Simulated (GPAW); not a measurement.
## carbon nanotube (3, 3); one C replaced by Al: current against bias, fitted and tested on a withheld row

System: carbon nanotube (3, 3); one C replaced by Al, 143 C and 1 Al in the cell. Cell as run: a = 12.068, b = 12.068, c = 29.514 Å, angles 90.0, 90.0, 90.0°, 144 atoms. From the study “The basis that the transmission of a carbon nanotube (3, 3); one C replaced by Al needs”.

Method: GPAW LCAO, PAW setups; Landauer transmission from Green's functions with principal layers (ASE), zero bias; GPAW LCAO, PAW setups; Landauer transmission from Green's functions with principal layers (ASE), zero bias (GPAW 26.7.0). Settings shared by all rows: szp(dzp) basis, PBE, grid spacing 0.2 Å, smearing width 0.1 eV, energies (-2, 2, 0.05) eV, broadening 0.0001 eV, 1×1×3 SCF mesh, 15 k-points along the leads, period 7.37854 Å, temperature 200 K, repeats 2. The geometry was built from estimated bond lengths and not relaxed, so the numbers describe this model structure. The run had no spin polarisation, so a magnetic state, which chains and small molecules with open shells often have, wasn't tested. The currents use the zero-bias T(E) throughout, which holds only while the bias is small against the distance to the nearest feature.

Current through one cell, from the zero-bias transmission. not self-consistent under bias; the bias window is split evenly.

Computed values, one withheld:

| bias (V) | current (μA) |
| --- | --- |
| 0.1 | 13.2 |
| 0.2 | 26.2 |
| 0.5 | 65.0 |
| 1 | 128.1 |
| 1.5 | ? |
| 2 | 273.3 |

What current should the row at bias = 1.5 V hold? Fit a suitable law to the other rows.

**Law.** With a transmission fixed at zero bias and a window split evenly, the current is odd in the bias: the first term is the conductance and the next ones follow the change of the transmission across the window. In symbols, I = c1 V + c3 V³ + c5 V⁵, with current in μA.

**Fit.** Least squares on 5 rows gives c1 = 131.095, c3 = -4.4636 and c5 = 1.4631.

| bias (V) | computed | fit | computed − fit |
| --- | --- | --- | --- |
| 0.1 | 13.2 | 13.11 | 0.09 |
| 0.2 | 26.2 | 26.18 | 0.02 |
| 0.5 | 65.0 | 65.04 | -0.04 |
| 1 | 128.1 | 128.09 | 0.01 |
| 2 | 273.3 | 273.30 | 0.00 |

In this fit the linear term is a conductance of 1.69 G₀ (G₀ = 77.48 μS).

**Prediction.** At bias = 1.5 V the law predicts 192.69 μA. The computed value is 188.6 μA, 4.09 below the prediction (2.1 % of it). The row lies between fitted rows, so this is an interpolation. The miss is 89 times the rms residual of the fit, 0.05.

So the prediction fails: the law follows the fitted rows but not this one.

Run time: 17 min on 1 thread of Arm Neoverse V2, shared host (GPAW, transmission, PBE, LCAO, AlC143, 144 atoms, k-mesh 1×1×3, basis szp(dzp), transverse mesh 1×1).

[Hosts, paths, dates, database ids (printed as entryN), source tags and the programs' standing remarks are cut or masked in the printed files.]
